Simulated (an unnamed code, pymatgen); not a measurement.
**Indexing a powder pattern**

The list is the powder pattern of one crystalline phase, taken with neutrons of λ = 2.41 Å. Its formula is AgGeI3.

The pattern is calculated, not measured: kinematic powder neutron diffraction, constant wavelength, bound coherent scattering lengths of natural elements, Lorentz factor 1/(sin² θ cos θ), nuclear scattering alone (pymatgen; no thermal factor). In this Laue class inequivalent planes fall at the same angle; a line is named by one strong member, which may differ between radiations. Listed are lines of intensity 0.1 or more between 10° and 75°.

```csv
2θ (°),I
21.831,100.0
30.348,3.6
31.769,18.1
36.482,17.0
38.879,6.1
44.508,35.7
49.139,22.5
51.049,49.9
53.009,10.2
55.714,2.9
56.596,8.1
63.136,38.9
66.063,13.0
66.377,48.6
69.232,18.4
70.791,20.5
72.419,30.5
74.711,0.8
```

Find the lattice, the cell and the symmetry.

The lines index on hexagonal axes, where 1/d² = 4(h² + hk + k²)/(3a²) + l²/c². Least squares over the listed lines gives 4/(3a²) = 0.017197 and 1/c² = 0.007497 Å⁻².

```
2θ (°)  1/d² obs  hkl  1/d² calc
21.831   0.02469  101    0.02469
30.348   0.04718  012    0.04719
31.769   0.05159  110    0.05159
36.482   0.06748  003    0.06748
38.879   0.07628  021    0.07628
44.508   0.09877  202    0.09878
49.139   0.11907  113    0.11907
51.049   0.12787  211    0.12787
53.009   0.13716  104    0.13716
55.714   0.15037  122    0.15037
56.596   0.15477  300    0.15477
63.136   0.18875  024    0.18875
66.063   0.20463  015    0.20463
66.377   0.20636  220    0.20636
69.232   0.22225  303    0.22225
70.791   0.23105  131    0.23105
72.419   0.24034  214    0.24034
74.711   0.25355  312    0.25355
```

Cell: a = 8.8054 Å, c = 11.5490 Å; volume 775.5 Å³.

All indices obey -h+k+l=3n, so the lattice is rhombohedrally centred (R). The space group sets no further condition on zones or rows. Absences alone leave R3, R-3, R32, R3m and R-3m; intensities must choose among them.

In the model, 3 formula units of AgGeI3 fill the cell, 51.7 Å³ a site, density 3.61 g/cm³.

Structure used (AgGeI3, R3m (no. 160)):

| site | atom | x | y | z |
| --- | --- | --- | --- | --- |
| 9b | I | 0.4849 | 0.5151 | 0.0699 |
| 3a | Ag | 1/3 | 2/3 | 0.4345 |
| 3a | Ge | 1/3 | 2/3 | 0.1939 |

The structure is made up (other elements in a known structure type) and was relaxed with DFT (r2SCAN) in that symmetry; it need not be stable.

Wall times of the underlying runs (AgGeI3), all on 4 threads of AMD EPYC 9R45 (Zen 5), shared host:

| program | run | level | atoms | k-mesh | cutoff | wall time |
| --- | --- | --- | --- | --- | --- | --- |
| pymatgen | neutron powder pattern | – | – | – | – | 1.2 s |
| unnamed code | cell relaxation | r2SCAN | 5 | 5×5×5 | 500 eV | 63 s |

[Logs are printed without paths, hosts, clocks, repeated set-up lines and the standing remarks that a program may print on its own settings, such as how far it seeks lower states.]

[A formula made up here can match a known compound.]
